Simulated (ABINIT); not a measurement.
# Gap slopes of Al2O3 (Corundum) from G0W0 (biaxial strain)

Does PBE give the same change of gap under biaxial strain as G0W0? The case is Al2O3 (Corundum).

Program: ABINIT 10.8.3. Level of theory: PBE and many-body steps on it, plane waves. Results are calculated unless marked as measured.

## 1. The starting structure

It takes space group R-3c (No. 167, trigonal). The conventional cell has a = 4.760 Å, b = 4.760 Å, c = 12.996 Å, α = 90.00°, β = 90.00°, γ = 120.00°. Nearest to Al lie 6 O at 1.86 to 1.97 Å. O has 4 Al at 1.86 to 1.97 Å nearest. Farther neighbours and most contacts between anions are not listed.

Geometry: measured (diffraction), ions relaxed with ABINIT, PBE. The runs that relaxed it are not among those shown.

## 2. Empty states on the mesh, 2×2×2 mesh, 149 bands

This step: ABINIT 10.8.3; DFT, PBE, plane waves, norm-conserving pseudopotentials.

The sums over transitions need many empty states on a uniform mesh; this step solves for them.

Input file run.abi:

```
acell 3*1.0 Angstrom
rprim 
  2.380249999995 1.374237978213 4.331866666707
  -2.380249999995 1.374237978213 4.331866666707
  -0.000000000000 -2.748475956495 4.331866666685
ntypat 2
znucl 13 8
natom 10
typat 1 1 1 1 2 2 2 2 2 2
xred 
  0.351992890406 0.351992890406 0.351992890406
  0.148007109594 0.148007109594 0.148007109594
  0.648007109594 0.648007109594 0.648007109594
  0.851992890406 0.851992890406 0.851992890406
  0.556266402585 0.943733597415 0.250000000000
  0.250000000000 0.556266402585 0.943733597415
  0.943733597415 0.250000000000 0.556266402585
  0.443733597415 0.056266402585 0.750000000000
  0.750000000000 0.443733597415 0.056266402585
  0.056266402585 0.750000000000 0.443733597415
pp_dirpath "pseudos"
pseudos "Al.upf, O.upf"
ecut 36
ngkpt 2 2 2
nshiftk 1
shiftk 0 0 0
kptopt 1
chksymbreak 0
iscf -2
irdden 1
istwfk *1
nband 149
nbdbuf 12
tolwfr 1e-09
nstep 60
prtvol 0
indata_prefix "in"
outdata_prefix "out"
tmpdata_prefix "tmp"
```

The run is started by

```console
OMP_NUM_THREADS=1 mpirun -n 4 abinit run.abi > log
```

Numbers of over 12 decimals in the logs are rounded to 6 here.

The program printed:

```text
.Version 10.8.3 of ABINIT. v10.8.2 released Aug 2026.

 Symmetries : space group R-3 c (#167); Bravais hR (rhombohedral)
[... echo of the input left out ...]
== DATASET  1 ==================================================================
-   mpi_nproc: 4, omp_nthreads: 1 (-1 if OMP is not activated)

--- !DatasetInfo
iteration_state: {dtset: 1, }
dimensions: {natom: 10, nkpt: 4, mband: 149, nsppol: 1, nspinor: 1, nspden: 1, mpw: 5936, }
cutoff_energies: {ecut:  36.0, pawecutdg:  -1.0, }
[...]
2.36486    2.38998    2.39775    2.39775    2.40130    2.40130    2.40188    2.41862
   2.43874    2.43874    2.47200    2.47548    2.49424    2.49424    2.57251    2.59692
   2.59791    2.59963    2.60137    2.61195    2.61393
 prteigrs : prtvol=0 or 1, do not print more k-points.

== END DATASET(S) ==============================================================
================================================================================

 -outvars: echo values of variables after computation  --------
            nband         149
             nkpt           4
          spgroup         167
 [... the other variables as echoed above ...]

 Calculation completed.
```

Wall time 38 s (4 MPI ranks of Arm Neoverse V1, shared host); peak memory 0.39 GiB.

Numbers from this step:

- gap: 6.277 eV
- k of the valence top: 0, 0, 0
- k of the conduction bottom: 0, 0, 0
- least direct gap: 6.277 eV
- k points computed: 4
- lowest point of the top converged band, above the valence top: 61.1897 eV

On this mesh the gap is 6.277 eV.

The density comes from a self-consistent run that is not shown.

## 3. Screening, 2×2×2 mesh, 137 bands, screening to 114.3 eV

The RPA dielectric matrix is built and inverted for each q.

This step: RPA screening on PBE, plane waves, norm-conserving pseudopotentials.

Changes to run.abi since step 2:

```diff
@@ -28,10 +28,11 @@
 chksymbreak 0
-iscf -2
-irdden 1
 istwfk *1
-nband 149
-nbdbuf 12
-tolwfr 1e-09
-nstep 60
-prtvol 0
+occopt 1
+irdwfk 1
+optdriver 3
+nband 137
+ecuteps 4.2
+inclvkb 2
+awtr 1
+symchi 1
 indata_prefix "in"
```

The program printed:

```text
.Version 10.8.3 of ABINIT. v10.8.2 released Aug 2026.

 Symmetries : space group R-3 c (#167); Bravais hR (rhombohedral)
[... echo of the input left out ...]
== DATASET  1 ==================================================================
-   mpi_nproc: 4, omp_nthreads: 1 (-1 if OMP is not activated)

--- !DatasetInfo
iteration_state: {dtset: 1, }
dimensions: {natom: 10, nkpt: 4, mband: 137, nsppol: 1, nspinor: 1, nspden: 1, mpw: 5936, }
cutoff_energies: {ecut:  36.0, pawecutdg:  -1.0, }
[...]
--------------------------------------------------------------------------------
[... chi0 elements left out ...]
 For q-point:  0.000010 0.000020 0.000030
  dielectric constant =   3.1109
  dielectric constant without local fields =   3.3238

  Average fulfillment of the sum rule on Im[epsilon] for q-point    1 :     59.76  [%]
[... wings left out ...]
  q-point number  2        q = ( 0.500000, 0.000000, 0.000000) [r.l.u.]
--------------------------------------------------------------------------------
[... chi0 elements left out ...]
  Average fulfillment of the sum rule on Im[epsilon] for q-point    2 :     65.50  [%]

 [... 2 further q-points ...]
```

Elapsed: 32 s, on 4 MPI ranks; peak memory 1.2 GiB.

Numbers from this step:

```yaml
eps_infinity_with_local_fields_on_this_mesh_along_the_program_s_q_direction: 3.111
the_same_without_local_fields: 3.324
plasma_frequency: 27.90 eV
plane_waves_in_the_screening_matrix: 235
```

Local fields lower ε∞ by 6 %. On a Γ-centred mesh this coarse the value itself is usually too large, while a short band sum pulls it down.

## 4. G0W0, strain +0 %

The self-energy is evaluated for the states that the input lists, and the levels follow from it, in one-shot runs by the linearised quasiparticle equation.

This step: G0W0 on PBE, plane waves, norm-conserving pseudopotentials.

Changes to run.abi since step 3:

```diff
@@ -31,8 +31,21 @@
 irdwfk 1
-optdriver 3
+optdriver 4
 nband 137
+gwcalctyp 0
+ecutsigx 36
+symsigma 1
+nkptgw 4
+kptgw 
+  0.0000000000 0.0000000000 0.0000000000
+  0.5000000000 0.0000000000 0.0000000000
+  0.5000000000 0.5000000000 0.0000000000
+  0.5000000000 0.5000000000 0.5000000000
+bdgw 
+  22 26
+  23 26
+  23 26
+  21 26
 ecuteps 4.2
-inclvkb 2
-awtr 1
-symchi 1
+irdscr 1
+ppmodel 1
 indata_prefix "in"
```

The program printed:

```text
.Version 10.8.3 of ABINIT. v10.8.2 released Aug 2026.

 Symmetries : space group R-3 c (#167); Bravais hR (rhombohedral)
[... echo of the input left out ...]
== DATASET  1 ==================================================================
-   mpi_nproc: 4, omp_nthreads: 1 (-1 if OMP is not activated)

--- !DatasetInfo
iteration_state: {dtset: 1, }
dimensions: {natom: 10, nkpt: 4, mband: 137, nsppol: 1, nspinor: 1, nspden: 1, mpw: 5936, }
cutoff_energies: {ecut:  36.0, pawecutdg:  -1.0, }
electrons: {nelect:   4.80000000E+01, charge:   0.00000000E+00, occopt:   1.00000000E+00, tsmear:   1.00000000E-02, }

 SIGMA: Calculation of the GW corrections

 Based on a program developped by R.W. Godby, V. Olevano, G. Onida, and L. Reining.
 Incorporated in ABINIT by V. Olevano, G.-M. Rignanese, and M. Torrent.
.Using double precision arithmetic ; gwpc =  8

[... cell and pseudopotentials left out ...]
--------------------------------------------------------------------------------

 ==== K-mesh for the wavefunctions ====
 Number of points in the irreducible wedge :     4
[... list of points left out ...]
 Together with 12 symmetry operations and time-reversal symmetry
 yields     8 points in the full Brillouin Zone.

 ==== Q-mesh for screening function ====
 Number of points in the irreducible wedge :     4
[... list of points left out ...]
 Together with 12 symmetry operations and time-reversal symmetry
 yields     8 points in the full Brillouin Zone.

 vcoul_init : cutoff-mode = AUXILIARY_FUNCTION
 q-points for optical limit:   1
     1)      0.000010    0.000020    0.000030
 setmesh: FFT mesh size selected  =    54x   54x   54
          total number of points  =       157464

 Number of electrons calculated from density =   48.0000; Expected =   48.0000
 average of density, n =  0.083663
 r_s =    1.4184
 omega_plasma =   27.9012 [eV]

 === KS Band Gaps ===
  >>>> For spin  1
   Minimum direct gap =   6.2772 [eV], located at k-point      :   0.0000  0.0000  0.0000
   Fundamental gap    =   6.2772 [eV], Top of valence bands at :   0.0000  0.0000  0.0000
                                       Bottom of conduction at :   0.0000  0.0000  0.0000
 SIGMA fundamental parameters:
 PLASMON POLE MODEL  1
 number of plane-waves for SigmaX                 5879
 number of plane-waves for SigmaC and W            235
 number of plane-waves for wavefunctions          5879
 number of bands                                   137
 number of independent spin polarizations            1
 number of spinorial components                      1
 number of k-points in IBZ                           4
 number of q-points in IBZ                           4
 number of symmetry operations                      12
 number of k-points in BZ                            8
 number of q-points in BZ                            8
 number of frequencies for dSigma/dE                 9
 frequency step for dSigma/dE [eV]                0.25
 number of omega for Sigma on real axis              0
 max omega for Sigma on real axis  [eV]           0.00
 zcut for avoiding poles [eV]                     0.10

 EPSILON^-1 parameters (SCR file):
 dimension of the eps^-1 matrix on file            235
 dimension of the eps^-1 matrix used               235
 number of plane-waves for wavefunctions          5879
 number of bands                                   137
 number of q-points in IBZ                           4
 number of frequencies                               2
 number of real frequencies                          1
 number of imag frequencies                          1

 matrix elements of self-energy operator (all in [eV])

 Perturbative Calculation

--- !SelfEnergy_ee
iteration_state: {dtset: 1, }
kpoint     : [   0.000,    0.000,    0.000, ]
spin       : 1
KS_gap     :    6.277
QP_gap     :    8.314
Delta_QP_KS:    2.037
data: !SigmaeeData |
     Band     E0 <VxcDFT>   SigX SigC(E0)      Z dSigC/dE  Sig(E)    E-E0       E
       22   5.136 -20.470 -25.363   4.231   0.823  -0.214 -21.015  -0.545   4.591
       23   5.136 -20.470 -25.363   4.231   0.823  -0.214 -21.015  -0.545   4.591
       24   5.172 -20.397 -25.232   4.177   0.824  -0.213 -20.939  -0.542   4.630
[...]
--- !SelfEnergy_ee
iteration_state: {dtset: 1, }
kpoint     : [   0.500,    0.000,    0.000, ]
spin       : 1
KS_gap     :    9.761
QP_gap     :   12.293
Delta_QP_KS:    2.531
data: !SigmaeeData |
     Band     E0 <VxcDFT>   SigX SigC(E0)      Z dSigC/dE  Sig(E)    E-E0       E
[...]
--- !SelfEnergy_ee
iteration_state: {dtset: 1, }
kpoint     : [   0.500,    0.500,    0.000, ]
spin       : 1
KS_gap     :    9.931
QP_gap     :   12.092
Delta_QP_KS:    2.161
data: !SigmaeeData |
     Band     E0 <VxcDFT>   SigX SigC(E0)      Z dSigC/dE  Sig(E)    E-E0       E
[...]
--- !SelfEnergy_ee
iteration_state: {dtset: 1, }
kpoint     : [   0.500,    0.500,    0.500, ]
spin       : 1
KS_gap     :    9.082
QP_gap     :   11.445
Delta_QP_KS:    2.362
data: !SigmaeeData |
     Band     E0 <VxcDFT>   SigX SigC(E0)      Z dSigC/dE  Sig(E)    E-E0       E
[...]
25  13.886 -13.820  -8.291  -3.498   0.856  -0.168 -12.081   1.739  15.624
       26  13.886 -13.820  -8.291  -3.498   0.856  -0.168 -12.081   1.739  15.624

 New Fermi energy :        3.240123E-01 Ha ,    8.816824E+00 eV

 === QP Band Gaps ===
  >>>> For spin  1
   Minimum direct gap =   8.3138 [eV], located at k-point      :   0.0000  0.0000  0.0000
   Fundamental gap    =   8.3138 [eV], Top of valence bands at :   0.0000  0.0000  0.0000
                                       Bottom of conduction at :   0.0000  0.0000  0.0000

== END DATASET(S) ==============================================================
================================================================================

 -outvars: echo values of variables after computation  --------
           etotal      0.0000000000E+00
            nband         137
             nkpt           4
          spgroup         167
 [... the other variables as echoed above ...]

 Calculation completed.
```

Elapsed: 14 s, on 4 MPI ranks; peak memory 0.87 GiB; 54 s of CPU time.

This step gave:

* G0W0 gap on the mesh: 8.314 eV
* starting gap on the mesh: 6.277 eV
* k of the valence top: 0, 0, 0
* k of the conduction bottom: 0, 0, 0
* Z at the valence top: 0.824
* Z at the conduction bottom: 0.86
* least direct G0W0 gap on the computed points: 8.314 eV

The gap on the mesh goes from 6.28 eV to 8.31 eV, a correction of +2.04 eV.

## 5. G0W0, strain -1 %

The cell differs from the one that the last finished run ended in (α 55.3 → 54.6°, β 55.3 → 54.6°, γ 55.3 → 54.6°; other edges change by under 0.2 %).

Input file run.abi:

```
acell 3*1.0 Angstrom
rprim 
  2.356447499995 1.360495598431 4.354796368494
  -2.356447499995 1.360495598431 4.354796368494
  0.000000000000 -2.720991196930 4.354796368473
ntypat 2
znucl 13 8
natom 10
typat 1 1 1 1 2 2 2 2 2 2
xred 
  0.351371488513 0.351371488513 0.351371488513
  0.148628511487 0.148628511487 0.148628511487
  0.648628511487 0.648628511487 0.648628511487
  0.851371488513 0.851371488513 0.851371488513
  0.556927523891 0.943072476109 0.250000000000
  0.250000000000 0.556927523891 0.943072476109
  0.943072476109 0.250000000000 0.556927523891
  0.443072476109 0.056927523891 0.750000000000
  0.750000000000 0.443072476109 0.056927523891
  0.056927523891 0.750000000000 0.443072476109
pp_dirpath "pseudos"
pseudos "Al.upf, O.upf"
ecut 36
ngkpt 2 2 2
nshiftk 1
shiftk 0 0 0
kptopt 1
chksymbreak 0
istwfk *1
occopt 1
irdwfk 1
optdriver 4
nband 137
gwcalctyp 0
ecutsigx 36
symsigma 1
nkptgw 4
kptgw 
  0.0000000000 0.0000000000 0.0000000000
  0.5000000000 0.0000000000 0.0000000000
  0.5000000000 0.5000000000 0.0000000000
  0.5000000000 0.5000000000 0.5000000000
bdgw 
  23 26
  23 26
  23 26
  21 26
ecuteps 4.242
irdscr 1
ppmodel 1
indata_prefix "in"
outdata_prefix "out"
tmpdata_prefix "tmp"
```

The program printed:

```text
.Version 10.8.3 of ABINIT. v10.8.2 released Aug 2026.

 Symmetries : space group R-3 c (#167); Bravais hR (rhombohedral)
[... echo of the input left out ...]
== DATASET  1 ==================================================================
-   mpi_nproc: 4, omp_nthreads: 1 (-1 if OMP is not activated)

--- !DatasetInfo
iteration_state: {dtset: 1, }
dimensions: {natom: 10, nkpt: 4, mband: 137, nsppol: 1, nspinor: 1, nspden: 1, mpw: 5834, }
cutoff_energies: {ecut:  36.0, pawecutdg:  -1.0, }
[...]
Minimum direct gap =   8.5420 [eV], located at k-point      :   0.0000  0.0000  0.0000
   Fundamental gap    =   8.5420 [eV], Top of valence bands at :   0.0000  0.0000  0.0000
                                       Bottom of conduction at :   0.0000  0.0000  0.0000

== END DATASET(S) ==============================================================
================================================================================

 -outvars: echo values of variables after computation  --------
           etotal      0.0000000000E+00
            nband         137
             nkpt           4
          spgroup         167
 [... the other variables as echoed above ...]

 Calculation completed.
```

It took 12 s on 4 MPI ranks; peak memory 0.88 GiB; 49 s of CPU time.

Numbers from this step:

```yaml
g0w0_gap_on_the_mesh: 8.542 eV
starting_gap_on_the_mesh: 6.483 eV
k_of_the_valence_top: 0, 0, 0
k_of_the_conduction_bottom: 0, 0, 0
least_direct_g0w0_gap_on_the_computed_points: 8.542 eV
```

The gap on the mesh goes from 6.48 eV to 8.54 eV, a correction of +2.06 eV.

Ground state, empty states and screening of this cell were made anew, as for the first cell; those steps are not shown. Geometry: measured (diffraction), ions relaxed with ABINIT, PBE, biaxial strain, third axis relaxed.

## 6. G0W0, strain +1 %

The cell differs from the one that the last finished run ended in (α 54.6 → 55.9°, β 54.6 → 55.9°, γ 54.6 → 55.9°; other edges change by under 0.2 %).

Input file run.abi:

```
acell 3*1.0 Angstrom
rprim 
  2.404052499995 1.387980357995 4.309785965570
  -2.404052499995 1.387980357995 4.309785965570
  0.000000000000 -2.775960716060 4.309785965548
ntypat 2
znucl 13 8
natom 10
typat 1 1 1 1 2 2 2 2 2 2
xred 
  0.352522155551 0.352522155551 0.352522155551
  0.147477844449 0.147477844449 0.147477844449
  0.647477844449 0.647477844449 0.647477844449
  0.852522155551 0.852522155551 0.852522155551
  0.555727832422 0.944272167578 0.250000000000
  0.250000000000 0.555727832422 0.944272167578
  0.944272167578 0.250000000000 0.555727832422
  0.444272167578 0.055727832422 0.750000000000
  0.750000000000 0.444272167578 0.055727832422
  0.055727832422 0.750000000000 0.444272167578
pp_dirpath "pseudos"
pseudos "Al.upf, O.upf"
ecut 36
ngkpt 2 2 2
nshiftk 1
shiftk 0 0 0
kptopt 1
chksymbreak 0
istwfk *1
occopt 1
irdwfk 1
optdriver 4
nband 137
gwcalctyp 0
ecutsigx 36
symsigma 1
nkptgw 4
kptgw 
  0.0000000000 0.0000000000 0.0000000000
  0.5000000000 0.0000000000 0.0000000000
  0.5000000000 0.5000000000 0.0000000000
  0.5000000000 0.5000000000 0.5000000000
bdgw 
  22 26
  23 26
  23 26
  21 26
ecuteps 4.159
irdscr 1
ppmodel 1
indata_prefix "in"
outdata_prefix "out"
tmpdata_prefix "tmp"
```

The program printed:

```text
.Version 10.8.3 of ABINIT. v10.8.2 released Aug 2026.

 Symmetries : space group R-3 c (#167); Bravais hR (rhombohedral)
[... echo of the input left out ...]
== DATASET  1 ==================================================================
-   mpi_nproc: 4, omp_nthreads: 1 (-1 if OMP is not activated)

--- !DatasetInfo
iteration_state: {dtset: 1, }
dimensions: {natom: 10, nkpt: 4, mband: 137, nsppol: 1, nspinor: 1, nspden: 1, mpw: 6046, }
cutoff_energies: {ecut:  36.0, pawecutdg:  -1.0, }
[...]
Minimum direct gap =   7.9549 [eV], located at k-point      :   0.0000  0.0000  0.0000
   Fundamental gap    =   7.9549 [eV], Top of valence bands at :   0.0000  0.0000  0.0000
                                       Bottom of conduction at :   0.0000  0.0000  0.0000

== END DATASET(S) ==============================================================
================================================================================

 -outvars: echo values of variables after computation  --------
           etotal      0.0000000000E+00
            nband         137
             nkpt           4
          spgroup         167
 [... the other variables as echoed above ...]

 Calculation completed.
```

The job ended after 14 s (4 MPI ranks; peak memory 0.88 GiB; 54 s of CPU time).

Numbers from this step:

| Quantity | Value |
| --- | --- |
| G0W0 gap on the mesh | 7.955 eV |
| starting gap on the mesh | 5.970 eV |
| k of the valence top | 0, 0, 0 |
| k of the conduction bottom | 0, 0, 0 |
| least direct G0W0 gap on the computed points | 7.955 eV |

The gap on the mesh goes from 5.97 eV to 7.96 eV, a correction of +1.99 eV.

Again on this cell's own states.

[end of part 1 of 2]

[Paths, hosts, dates, memory and timing lines, banners, echoed tables and standing remarks are left out of the program output.]

[Logs are printed without paths, hosts, clocks, repeated set-up lines and the standing remarks that a program may print on its own settings, such as how far it seeks lower states.]

[Runs of the session that timed out or met a known fault of the program may be left out.]

[Hosts, paths, dates, database ids (printed as entryN), source tags and the programs' standing remarks are cut or masked in the printed files.]

[G0W0 gaps are taken among the corrected bands and points alone; a level outside them can change the order at an edge.]

[Where the unnamed code stands beside ABINIT at settings called matched, ABINIT's density can come from a denser mesh and the files from another edition; pairs whose starting gaps differed by over 0.03 eV were left out, so agreement reads better than it is.]
